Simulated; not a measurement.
# Ca7HgS8 (Hg on 12 % of the Ca sites, one arrangement): which shell does photoemission see at 21.2 and 40.8 eV? (PBE)

The valence band of Ca7HgS8 (Hg on 12 % of the Ca sites, one arrangement) mixes several shells. Work out by hand which one leads the spectrum's area at each photon energy.

Filled states come from the projected DOS of the program (PBE, plane waves); cross sections σ and asymmetry parameters β are those of free atoms in a Dirac–Hartree–Slater calculation. A shell's area is states × σ × angular factor, which is 1 + β·P₂(cos θ) for linear light, with θ = 30° from the polarisation and P₂ = 0.625.

**At 21.2 eV** (states counted from 9.6 eV below the zero; other shells add 8 to the products' sum of 125):

| shell | filled states a cell | cross section (Mb an electron) | β | angular factor | product | share by hand (%) | share in the simulated spectrum (%) |
| --- | --- | --- | --- | --- | --- | --- | --- |
| Hg 5d | 9.86 | 1.94 | -0.18 | 0.89 | 17 | 14 | 14 |
| Ca 3p | 0.00 | 0 | 0.00 | 1.00 | 0 | 0 | 0 |
| S 3s | 0.46 | 0 | 0.00 | 1.00 | 0 | 0 | 0 |
| S 3p | 42.77 | 1.08 | 1.85 | 2.16 | 99.6 | 80 | 80 |

**At 40.8 eV** (states counted from 22.1 eV below the zero; other shells add 4.6 to the products' sum of 94.6):

| shell | filled states a cell | cross section (Mb an electron) | β | angular factor | product | share by hand (%) | share in the simulated spectrum (%) |
| --- | --- | --- | --- | --- | --- | --- | --- |
| Hg 5d | 9.98 | 4.08 | 0.44 | 1.27 | 51.9 | 55 | 55 |
| Ca 3p | 41.51 | 0.313 | 1.47 | 1.92 | 24.9 | 26 | 26 |
| S 3s | 14.77 | 0.21 | 2.00 | 2.25 | 6.98 | 7 | 7 |
| S 3p | 43.08 | 0.136 | 0.09 | 1.06 | 6.21 | 7 | 7 |

S 3p leads at 21.2 eV and Hg 5d at 40.8 eV. Between the two energies σ of S 3p changes by a factor 0.13 and that of Hg 5d by 2.1, so their ratio moves 17-fold in favour of the second. The simulated spectrum uses the same rule on the energy-resolved DOS, so the two share columns agree within a few points.

Only crystals where the two columns agree within 4 points and the lead is clear are worked in this form. Free-atom cross sections ignore the solid's final states, no escape depth or background enters, and the count of states a shell hangs on the projection.

Measured cost of the runs behind these results (PBE, Ca7HgS8, 16 atoms, k-mesh 4×4×4, cutoff 420 eV), all on 8 threads of Intel Xeon Platinum 8581C at 2.30GHz (Emerald Rapids), shared host:

| run | wall time |
| --- | --- |
| relaxation of atoms | 2.2 s |
| SCF, states at listed k-points, fields at the nuclei and DOS | 8.1 s |
